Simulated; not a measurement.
# NiO2 monolayer (1T): phonon inputs changed

Aim: a phonon run on NiO2 monolayer (1T) at the usual settings, then tests of other inputs against it.

Main program and level: unnamed code; DFT LDA, scalar-relativistic, plane waves, PAW.

**1. The structure**

The cell holds 3 atoms: 1 Ni and 2 O. Its edges and angles: a = 2.756 Å, b = 2.756 Å, c = 28.308 Å, α = 90.0°, β = 90.0°, γ = 120.0°. Vacuum lies along c.

As a file:

```cif
data_structure
_symmetry_space_group_name_H-M 'P 1'
_symmetry_Int_Tables_number 1
_cell_length_a 2.7563
_cell_length_b 2.7563
_cell_length_c 28.3080
_cell_angle_alpha 90.000
_cell_angle_beta 90.000
_cell_angle_gamma 120.000
_cell_volume 186.25
loop_
_atom_site_label
_atom_site_type_symbol
_atom_site_fract_x
_atom_site_fract_y
_atom_site_fract_z
_atom_site_occupancy
Ni1 Ni 0.00000 0.00000 0.35326 1
O2 O 0.33333 0.66667 0.38580 1
O3 O 0.66667 0.33333 0.32072 1
```

**2. Modes at Γ**

The cell comes from relaxations at this level that are not shown. The zone centre comes first: it holds the modes that light can see, as far as symmetry allows. The response to a homogeneous field gives the Born charges and the dielectric tensor, and its change with displacement the Raman tensors.

input.yaml reads:

```yaml
crystal:
  lattice:
    - [2.7563220846, 0.0, 0.0]
    - [-1.3781610423, 2.3870449463, 0.0]
    - [0.0, 0.0, 28.308]
  atoms:
    - { symbol: Ni, position: [0.0, 0.0, 0.3532570298] }
    - { symbol: O, position: [0.3333333333, 0.6666666667, 0.385796748] }
    - { symbol: O, position: [0.6666666667, 0.3333333333, 0.3207173116] }
  periodic: [true, true, false]
kpoints:
  mp_grid: { grid: [12, 12, 1] }
hamiltonian:
  xc: lda
scf:
  occupations: { method: fixed }
output:
  eigenvalues: true
phonons:
  method: dfpt
  dielectric: true
  raman: true
```

Launch:

```sh
dft run input.yaml --threads 8 --pin off --max-ram 14336MiB --backend cpu --events-out ev --progress --plain --runs-dir out
```

Numbers of over 12 decimals in the logs are rounded to 6 here.

Output:

```text
Warning: phonons.dielectric: true without phonons.rigid_motions: the static dielectric tensor ε⁰ will be withheld (ε∞, Z* and the rows of modes are given); for a crystal or a slab, whose only rigid motions are the translations, set phonons.rigid_motions: translations
Warning: crystal.symmetry: narrowed to the stabiliser of the run's FFT grids — unitary ops 12 → 6. A phonons.method: dfpt run fills in the rows of the dynamical matrix that it does not solve by its symmetry operations, which is exact only for operations that map its FFT grids onto themselves: filled in by any other, the frequencies could depend on the order in which like atoms are typed, or, by more than the grids' own error, on where the crystal sits among the grids' points. Excluded: 6 operations. The run can therefore solve more perturbations, solve them on more k-points, or both, and cost more. [rest of the remark cut]
Engine: dft, aarch64-unknown-linux-gnu
Pseudopotentials: kind: paw
Pseudopotential: Ni, paw, valence charge 18, recommended cutoff 420 eV (normal), Ni.paw
Pseudopotential: O, paw, valence charge 6, recommended cutoff 420 eV (normal), O.paw
Functional definition: SPW92
  exchange = slater_x
  correlation = pw_c
Crystal: 3 atoms, lattice volume = 186.251 Å³
Basis set: ecut = 420 eV, 3641 PW (Γ), exchange–correlation on 40×40×384 points (8 copies of the dense FFT grid, shifted against one another)
Bands: 19, of which v1, the nominal top of the filled ones, is band 15 counted from 1 (14 counted from 0)
Symmetry: 12 space group operations
k-points: 43 of 144 (irreducible under 2 space group operations, time reversal used)
Non-local potential: Ni, projectors of the file, l = 0: 3, l = 1: 2, l = 2: 3, l = 3: 1
Non-local potential: O, projectors of the file, l = 0: 2, l = 1: 2, l = 2: 1
PAW form: soft (Blöchl's): semilocal exchange-correlation on the pseudo side does not see the compensation charge
PAW frozen core: Ni, regenerated for the run's functional, and the local potential with it (the file was generated under x = pbe(κ = 0.804, μ = 0.219515), c = pbe(β = 0.066725))
PAW frozen core: O, regenerated for the run's functional, and the local potential with it (the file was generated under x = pbe(κ = 0.804, μ = 0.219515), c = pbe(β = 0.066725))
PAW one-centre angular grid: Ni, 590 points (default); XC on 64 Gauss nodes
PAW one-centre angular grid: O, 110 points (default); XC on 64 Gauss nodes
Initial density: superposition of atomic densities (neutral atoms: chi_scale 0, normalization atom), corrected by the library's trained network
Initial wavefunctions: pseudopotential atomic-orbital guess
Functional: x = slater, c = lda
SCF iter   1: F=—  HF=-6880.989118 eV  |F-HF|=—  |Δ(HF+E_count)|=         —  Δρ=7.03e-3  dr2=5.89e-2  ethr=1.77e-3  ⟨swp⟩=6.4  Hψ=4448  notcnv=0  defer=86
preconditioner: auto → Resta (q_TF=auto, 2.012 Å⁻¹)  ε∞=2.1  [insulator: Δε(μ)=1.339 eV  Ē_g=12.181 eV  n_scr=18 (ndim 8)  ℏωp=12.8 eV  f_vac=0.833  ε∞_Penn≈2.1  vacuum switching on, ρ_ref=1.1e-2 e/Å³]
SCF iter   2: F=—  HF=-6880.970206 eV  |F-HF|=—  |Δ(HF+E_count)|=   1.89e-2  Δρ=4.23e-3  dr2=1.86e-2  ethr=1.96e-4  ⟨swp⟩=3.2  Hψ=2189  notcnv=0  defer=86
SCF iter   3: F=—  HF=-6880.976156 eV  |F-HF|=—  |Δ(HF+E_count)|=   5.95e-3  Δρ=6.84e-3  dr2=6.62e-2  ethr=6.19e-5  ⟨swp⟩=3.2  Hψ=1764  notcnv=0  defer=86  recentre
SCF iter   4: F=—  HF=-6880.968405 eV  |F-HF|=—  |Δ(HF+E_count)|=   7.75e-3  Δρ=9.72e-4  dr2=6.71e-4  ethr=6.19e-5  ⟨swp⟩=3.3  Hψ=1922  notcnv=0  defer=86
SCF iter   5: F=—  HF=-6880.968401 eV  |F-HF|=—  |Δ(HF+E_count)|=   4.21e-6  Δρ=9.78e-5  dr2=1.76e-5  ethr=2.24e-6  ⟨swp⟩=3.4  Hψ=2005  notcnv=0  defer=86
SCF iter   6: F=—  HF=-6880.968400 eV  |F-HF|=—  |Δ(HF+E_count)|=   9.21e-7  Δρ=2.75e-5  dr2=1.03e-6  ethr=5.87e-8  ⟨swp⟩=3.8  Hψ=1925  notcnv=0  defer=86
SCF iter   7: F=—  HF=-6880.968467 eV  |F-HF|=—  |Δ(HF+E_count)|=   6.76e-5  Δρ=9.29e-6  dr2=1.34e-7  ethr=3.45e-9  ⟨swp⟩=2.4  Hψ=1501  notcnv=0  defer=86
SCF iter   8: F=—  HF=-6880.968467 eV  |F-HF|=—  |Δ(HF+E_count)|=   1.48e-7  Δρ=2.49e-6  dr2=7.48e-9  ethr=4.46e-10  ⟨swp⟩=3.2  Hψ=1464  notcnv=0  defer=86
SCF iter   9: F=—  HF=-6880.968467 eV  |F-HF|=—  |Δ(HF+E_count)|=   7.36e-9  Δρ=7.50e-7  dr2=7.78e-10  ethr=2.49e-11  ⟨swp⟩=2.7  Hψ=1484  notcnv=0  defer=86
SCF iter  10: F=-6880.968467 eV  HF=-6880.968467 eV  |F-HF|=1.46e-11  |Δ(HF+E_count)|=  3.75e-10  Δρ=1.61e-7  dr2=4.02e-11  ethr=1.00e-12  ⟨swp⟩=24.0  Hψ=8969  notcnv=0
SCF 1 converged in 10 iterations: F = -6880.968467 eV  dr2 = 4.02e-11
  greatest PAW one-centre occupation: 1.001 electrons in one spin orbital (limit 2), on the Ni atom at site 0 (counted from 0), in its partial waves of l = 1
DFPT response loops at Γ: preconditioner auto → none (the input reference at scf.mixing.eps_inf says where Resta's filter doesn't serve); β = 0.50; Broyden in place of MSR1
── the response to a field inside a basis, on 18×18×2 k-points: an SCF that follows is theirs, and a resumed run solves both again ──
Bands: 16, of which v1, the nominal top of the filled ones, is band 15 counted from 1 (14 counted from 0)
k-points: 171 of 648 (irreducible under 2 space group operations, time reversal used)
Initial density: handed on by an earlier stage of this run
Initial wavefunctions: pseudopotential atomic-orbital guess (no wavefunctions were taken with the density)
Eigensolver: Dense (171 Hₖ)
SCF iter   1: F=—  HF=-6880.968045 eV  |F-HF|=—  |Δ(HF+E_count)|=         —  Δρ=3.43e-4  dr2=4.08e-5  ethr=1.00e-1
preconditioner: auto → Resta (q_TF=auto, 2.012 Å⁻¹)  ε∞=3.9  [insulator: Δε(μ)=1.286 eV  Ē_g=7.440 eV  n_scr=18 (ndim 8)  ℏωp=12.8 eV  f_vac=0.832  ε∞_Penn≈3.9  vacuum switching on, ρ_ref=4.0e-3 e/Å³]
SCF iter   2: F=—  HF=-6880.968037 eV  |F-HF|=—  |Δ(HF+E_count)|=   8.00e-6  Δρ=1.50e-4  dr2=1.52e-5  ethr=1.36e-7
SCF iter   3: F=—  HF=-6880.968044 eV  |F-HF|=—  |Δ(HF+E_count)|=   7.65e-6  Δρ=2.71e-4  dr2=8.50e-5  ethr=5.06e-8  recentre
SCF iter   4: F=—  HF=-6880.968036 eV  |F-HF|=—  |Δ(HF+E_count)|=   8.87e-6  Δρ=3.62e-5  dr2=1.59e-6  ethr=5.06e-8
SCF iter   5: F=—  HF=-6880.968035 eV  |F-HF|=—  |Δ(HF+E_count)|=   2.80e-7  Δρ=5.34e-6  dr2=7.99e-8  ethr=5.31e-9
SCF iter   6: F=—  HF=-6880.968035 eV  |F-HF|=—  |Δ(HF+E_count)|=   3.67e-8  Δρ=2.15e-6  dr2=8.86e-9  ethr=2.66e-10
SCF iter   7: F=—  HF=-6880.968035 eV  |F-HF|=—  |Δ(HF+E_count)|=   3.63e-8  Δρ=2.71e-7  dr2=4.71e-10  ethr=2.95e-11
SCF iter   8: F=—  HF=-6880.968035 eV  |F-HF|=—  |Δ(HF+E_count)|=   5.79e-9  Δρ=4.12e-7  dr2=2.49e-10  ethr=1.57e-12
SCF iter   9: F=-6880.968035 eV  HF=-6880.968035 eV  |F-HF|=1.82e-12  |Δ(HF+E_count)|=  4.72e-10  Δρ=1.10e-7  dr2=1.41e-11  ethr=1.00e-12
SCF 1 converged in 9 iterations: F = -6880.968035 eV  dr2 = 1.41e-11
DFPT response loops at Γ: mixed as the last ones told, above
DFPT response loops at Γ: mixed as the last ones told, above
SCF converged after 10 iterations
Free energy (F): -6880.968467 eV
Harris-Foulkes:  -6880.968467 eV  (|F-HF|=1.46e-11)
Internal energy: -6880.968467 eV  (E = F + TS)
E sigma→0 (E₀):  -6880.968467 eV
Fermi energy:    -8.294720 eV
--- Per-component energies (eV) ---
  E_band       = -968.422657
  E_kinetic    = 624.727191
  E_local      = -81922.906608  (includes V_loc(G=0)·N_el)
  E_nonlocal   = 728.570835
  E_hartree    = 40236.512607
  E_xc         = -228.794862
  E_vxc        = -294.918720  (∫ρ·V_xc dr)
  E_paw        = -1845.071515  (= ΣΔE_a)
  E_vpaw       = -576.924963  (= ΣTr[D̂ρ^β])
  E_aug_tail   = 0.005103  (compensation charges beyond the density's cutoff)
  E_ewald      = 35525.360818
  E_core_change = 0.627963  (= ΣΔE_core)
  E_smearing   = -0.000000  (= −TS)
  E_closure    = -0.000000  (closes the sum)
  Σ components = -6880.968467   (vs F -6880.968467, Δ=0.00e0)
--- Band table (eV; the first three rows and the last of 43) ---
  k-point 0: bands = [... 11 lower, -9.7573, -9.3648, -9.3648, -8.3490, -5.7925, -5.7925, -0.8039, -0.3347]
  k-point 1: bands = [... 11 lower, -9.5931, -9.4542, -9.2007, -8.2988, -6.0436, -5.8542, -0.5747, -0.1624]
  k-point 2: bands = [... 11 lower, -9.6395, -9.1614, -9.0011, -8.3174, -6.6160, -5.9806, 0.0494, 0.3435]
  k-point 42: bands = [... 11 lower, -10.4846, -9.8048, -9.3306, -8.6138, -6.6448, -6.5524, 3.9339, 4.0343]
--- Phonons (Γ-DFPT): 6 representative perturbations + reference, on 43 of 144 k-points (Σ response iterations 30) ---
  ASR residual: 3.239e-4 → 0.000e0 eV/Å²; symmetrization residual: 3.230e-6 eV/Å²
  The last average, over the group as it would stand without the narrowing to the FFT grids, took up to 1.399e-6 eV/Å² of the zone centre's force constants
  ASR residual per site (eV/Å²): 3.24e-4 1.99e-4 1.98e-4
  Γ frequencies (cm⁻¹): 0.00 0.00 0.00 513.81 513.81 588.64 601.01 601.01 674.62
  ε∞ (high-frequency dielectric tensor):
        3.161082    -0.000000     0.000000
        0.000000     3.161082     0.000000
        0.000000     0.000000     1.106858
  α∞ (the layer's polarisability for a field applied outside it; Å, Gaussian; ε∞ is over the cell's 28.308 Å):
        4.868224    -0.000000     0.000000
        0.000000     4.868224     0.000000
        0.000000     0.000000     0.240718
  ε⁰ (static dielectric tensor): not given — the deck does not say what the cell's rigid motions are, and on a molecule in a box or a wire the rigid rotations would enter the sum over the modes at Γ. For a crystal or a slab, whose only rigid motions are the translations, set phonons.rigid_motions: translations.
  Born effective charges Z* (e; rows j = field, columns β = displacement):
    site 0:
         3.62942   -0.00000    0.00000
         0.00000    3.62942    0.00000
         0.00000    0.00000    0.19100
    site 1:
        -1.81471    0.00000   -0.00000
        -0.00000   -1.81471   -0.00000
        -0.00000   -0.00000   -0.09550
    site 2:
        -1.81471    0.00000   -0.00000
        -0.00000   -1.81471   -0.00000
        -0.00000   -0.00000   -0.09550
  Z* charge neutrality: 9.263e-4 e pre-enforcement
  solved inside a basis spanned on kpoints, on 18×18×2 k-points: ε∞ is read to err by 9.3e-3, Z* by 2.1e-2 e (field_mesh: kpoints solves on kpoints); Z* is corrected for what the basis lacks
  Raman tensors (in the event stream and the table raman_tensors.tsv): an entry may err by 1.1e-1 Å², one of the second-order susceptibility by 6.1e-20 pm/V (basis, points and sum rule); their sum over the sites missed zero by 2.961e-16 Å² ahead of its enforcement
  optical modes at Γ without the LO–TO term, one row a degenerate level:
      ω (cm⁻¹)  modes    IR ((D/Å)²/amu)  static Raman (Å⁴/amu)  depolarisation
        513.81      2             0.0000               300.5419           0.750
        588.64      1             0.0000               109.4630           0.100
        601.01      2            29.3509                 0.0000               —
        674.62      1             0.0406                 0.0000               —
```

It took 3 min on 8 threads of Arm Neoverse V2, shared host; peak memory 2.8 GiB.

Reading the cycles: dr2 is the Hartree energy of the density residual (eV), the measure of convergence; HF is the Harris–Foulkes estimate of the energy, which meets the free energy F at convergence.

This run has no spin polarisation, although Ni can carry a moment.

This step gave:

- gap on the k-mesh: 1.295 eV
- sum-rule residual before enforcement: 3.24e-4 eV/Å²
- miss of the charge sum rule: 9.26e-4 e
- estimated error of the dielectric tensor: 0.009268
- estimated error of the Born charges: 0.02076 e
- point group: -3m
- area per atom: 2.193 Å²
- highest optical mode at the zone centre (no LO-TO term): 674.6 cm⁻¹
- lowest optical zone-centre mode: 513.8 cm⁻¹
- largest Born charge (third of the trace): 2.483 e

Without the LO-TO term. Patterns of degenerate modes are one choice out of their space. The modes at Γ (shares of kinetic energy by element, %):

| mode | frequency (cm⁻¹) | symmetry | Ni % | O % |
| --- | --- | --- | --- | --- |
| 1 | 0.0 | acoustic | 65 | 35 |
| 2 | 0.0 | acoustic | 65 | 35 |
| 3 | 0.0 | acoustic | 65 | 35 |
| 4 | 513.8 | Eg | 0 | 100 |
| 5 | 513.8 | Eg | 0 | 100 |
| 6 | 588.6 | A1g | 0 | 100 |
| 7 | 601.0 | Eu | 35 | 65 |
| 8 | 601.0 | Eu | 35 | 65 |
| 9 | 674.6 | A2u | 35 | 65 |

Displacements in mode 5 (513.8 cm⁻¹), the largest set to 1:
```
Ni1  0.00  0.00  0.00
O2   0.00  1.00  0.00
O3   0.00 -1.00  0.00
```

Displacements in mode 9 (674.6 cm⁻¹), the largest set to 1:
```
Ni1  0.00  0.00  0.55
O2   0.00  0.00 -1.00
O3   0.00  0.00 -1.00
```

Before it was imposed, the acoustic sum rule was missed by 3.2e-4 eV/Å² and the charge sum rule by 9.3e-4 e. Small misses are needed for a sound result but don't prove that mesh and cutoff are converged. The lowest optical mode is real, 514 cm⁻¹.

**3. Response at finite wavevector**

Stability and thermal properties need the whole zone. Linear response on a 6×6×1 q mesh gives force constants as far as a supercell of that size would, and the tensors from the zone-centre run are typed in so that the long-range dipole term is interpolated apart.

input.yaml, the sections that differ from step 2:

```yaml
phonons:
  method: dfpt
  qmesh: [6, 6, 1]
  temperatures: { t_max: 1000, t_step: 50 }
  qpath:
    path:
      - [0.0, 0.0, 0.0]
      - [0.5, 0.0, 0.0]
      - [0.33333333, 0.33333333, 0.0]
      - [0.0, 0.0, 0.0]
    npoints: 10
  isolated: true
  non_analytic_term:
    high_frequency_dielectric_tensor: [[3.1611, 0.0, 0.0], [0.0, 3.1611, 0.0], [0.0, 0.0, 1.1069]]
    born_effective_charges:
      - { species: Ni, tensor: [[3.6294, 0.0, 0.0], [0.0, 3.6294, 0.0], [0.0, 0.0, 0.191]] }
      - { species: O, tensor: [[-1.8147, 0.0, 0.0], [0.0, -1.8147, 0.0], [0.0, 0.0, -0.0955]] }
      - { species: O, tensor: [[-1.8147, 0.0, 0.0], [0.0, -1.8147, 0.0], [0.0, 0.0, -0.0955]] }
    source: "zone-centre run at this cell"
# crystal, kpoints, hamiltonian, scf, output: as in step 2
```

Output:

```text
Warning: phonons: the dynamical matrix that this run interpolates holds no multipole term above the dipole-dipole one, and a site of this crystal is no centre of inversion, so its interpolated transverse optical and acoustic branches and sound speeds can stay off near Gamma, and the density of states and the thermodynamics with them. What a run solves at a wave vector of phonons.qpoints, Gamma apart, where the deck admits one, is free of this, and under fd what a larger phonons.supercell samples
[...]
Crystal: 3 atoms, lattice volume = 186.251 Å³
Basis set: ecut = 420 eV, 3641 PW (Γ), exchange–correlation on 40×40×384 points (8 copies of the dense FFT grid, shifted against one another)
Bands: 19, of which v1, the nominal top of the filled ones, is band 15 counted from 1 (14 counted from 0)
Symmetry: 12 space group operations
k-points: 19 of 144 (irreducible under 6 space group operations, time reversal used)
[...]
SCF iter   1: F=—  HF=-6880.989419 eV  |F-HF|=—  |Δ(HF+E_count)|=         —  Δρ=7.05e-3  dr2=5.92e-2  ethr=1.77e-3  ⟨swp⟩=6.4  Hψ=1953  notcnv=0  defer=38
[...]
SCF iter  11: F=-6880.968467 eV  HF=-6880.968467 eV  |F-HF|=3.55e-11  |Δ(HF+E_count)|=  4.82e-11  Δρ=7.96e-8  dr2=4.66e-12  ethr=1.00e-12  ⟨swp⟩=22.6  Hψ=3623  notcnv=0
SCF 1 converged in 11 iterations: F = -6880.968467 eV  dr2 = 4.66e-12
[...]
NSCF: frozen V_eff on 19 k-points
[...]
DFPT response loops at q = (0, 0, 0) (fractional): preconditioner auto → none (the input reference at scf.mixing.eps_inf says where Resta's filter doesn't serve); β = 0.50; Broyden in place of MSR1
[...]
SCF converged after 11 iterations
Free energy (F): -6880.968467 eV
[...]
Internal energy: -6880.968467 eV  (E = F + TS)
E sigma→0 (E₀):  -6880.968467 eV
Fermi energy:    -8.294716 eV
[...]
--- Band table (eV; the first three rows and the last of 19) ---
  k-point 0: bands = [... 11 lower, -9.7573, -9.3648, -9.3648, -8.3490, -5.7925, -5.7925, -0.8039, -0.3347]
  k-point 1: bands = [... 11 lower, -9.5931, -9.4542, -9.2007, -8.2988, -6.0436, -5.8542, -0.5747, -0.1624]
  k-point 2: bands = [... 11 lower, -9.6395, -9.1614, -9.0011, -8.3174, -6.6160, -5.9806, 0.0494, 0.3435]
  k-point 18: bands = [... 11 lower, -11.2245, -10.0760, -8.9435, -8.9435, -6.6271, -6.6271, 6.2412, 6.4797]
--- Phonons (Γ-DFPT): 6 representative perturbations + reference (Σ response iterations 30) ---
  ASR residual: 1.075e-4 → 0.000e0 eV/Å²; symmetrization residual: 3.093e-6 eV/Å²
[...]
ASR residual per site (eV/Å²): 1.08e-4 3.16e-5 3.03e-5
  Γ frequencies (cm⁻¹): 0.00 0.00 0.00 513.81 513.81 588.64 601.01 601.01 674.62
--- Phonons (arbitrary-q DFPT): 7 irreducible q on the 6×6×1 mesh ---
  q = [0.0000, 0.0000, 0.0000] (star 1, of the zone-centre solve; hermiticity 1.78e-7, symmetrization 6.45e-13, taken by the last average 4.55e-8): -0.00 0.00 0.00 513.81 513.81 588.64 601.01 601.01 674.62
  q = [0.0000, 0.1667, 0.0000] (star 6, 9 solved perturbations on 78 of 144 k-point pairs; hermiticity 1.35e-7, symmetrization 6.99e-12, taken by the last average 4.63e-8): 52.56 120.90 191.25 526.50 539.90 591.87 595.89 632.42 661.38
[...]
q = [0.1667, 0.1667, 0.0000] (star 6, 6 solved perturbations in 666 linear systems a pass and spin channel, the states on 144 of 144 k-point pairs; hermiticity 2.29e-7, symmetrization 7.07e-11, taken by the last average 1.34e-8): 127.05 221.94 311.75 547.54 548.76 574.05 605.99 612.90 642.88
[...]
sum rule: each row above includes the acoustic sum rule's correction from the zone centre's row sums; it moved no ω² by more than (0.73 cm⁻¹)²
  mesh force constants: q→R imaginary residual 1.31e-18; ASR residual 1.075e-4 → 0.000e0 eV/Å²; symmetrization residual 2.132e-14 eV/Å²
  interpolated dispersion: 31 rows × 9 modes
  density of states and harmonic sums: on the 30×30×1 q-mesh, interpolated from the force constants of a 6×6×1 supercell (with the dipole–dipole term of supplied tensors)
  largest difference from the sums on the solved wave vectors: F 2.52e-2 eV, S 3.21e-5 and C_V 6.87e-6 eV/K
  zero-point energy: 0.263713 eV/cell   skipped modes (ω ≤ 0): 3   left out of the sums: 3.70e-4 of the cell's modes: C_V's classical limit lies that fraction below 3 k_B per atom; for a crystal, a wire or a layer, F and S can be off by more, and a phonons.interpolated_qmesh denser along its periods is the remedy for the sampling
```

Wall time 3 min (8 threads); peak memory 1.4 GiB; 23 min of CPU time.

This step gave:

| Quantity | Value |
| --- | --- |
| sum-rule residual before enforcement | 1.08e-4 eV/Å² |
| lowest frequency on the path | 0 cm⁻¹ |
| highest frequency on the path or at a solved wavevector | 674.6 cm⁻¹ |
| mean frequency | 472.8 cm⁻¹ |
| lowest mode on the q mesh (acoustic modes at Γ apart) | 52.56 cm⁻¹ |
| zero-point energy per atom | 87.9 meV |
| heat capacity at 300 K | 16.26 J/(mol atoms K) |
| vibrational entropy at 300 K | 12.68 J/(mol atoms K) |

Frequencies (cm⁻¹) solved at each irreducible wavevector; negative means imaginary. Frequencies by wavevector, by row:

| q in reciprocal lattice units | star | mode 1 | mode 2 | mode 3 | mode 4 | mode 5 | mode 6 | mode 7 | mode 8 | mode 9 |
| --- | --- | --- | --- | --- | --- | --- | --- | --- | --- | --- |
| 0 0 0 | 1 | 0 | 0 | 0 | 513.8 | 513.8 | 588.6 | 601 | 601 | 674.6 |
| 0 0.1667 0 | 6 | 52.6 | 120.9 | 191.2 | 526.5 | 539.9 | 591.9 | 595.9 | 632.4 | 661.4 |
| 0 0.3333 0 | 6 | 166.6 | 239.6 | 358.5 | 521.4 | 537.4 | 585.3 | 585.5 | 615 | 654.3 |
| 0 -0.5 0 | 3 | 242.5 | 308.9 | 457.2 | 469.4 | 484.3 | 594.4 | 599.7 | 604.8 | 648.9 |
| 0.1667 0.1667 0 | 6 | 127 | 221.9 | 311.8 | 547.5 | 548.8 | 574 | 606 | 612.9 | 642.9 |
| 0.1667 0.3333 0 | 12 | 218.9 | 328.1 | 423.9 | 498.5 | 520.8 | 584.2 | 605.6 | 616.1 | 627.9 |
| 0.3333 0.3333 0 | 2 | 241.9 | 413.6 | 413.6 | 513.5 | 513.5 | 557.4 | 616 | 616 | 617.7 |

Symmetry leaves 7 wavevectors to solve. The lowest mode among them, the acoustic zeros apart, lies at q = (0, 0.167, 0) and is real, 52.6 cm⁻¹.

[end of part 1 of 2]

[Logs are printed without paths, hosts, clocks, repeated set-up lines and the standing remarks that a program may print on its own settings, such as how far it seeks lower states.]

[Hosts, paths, dates, database ids (printed as entryN), source tags and the programs' standing remarks are cut or masked in the printed files.]
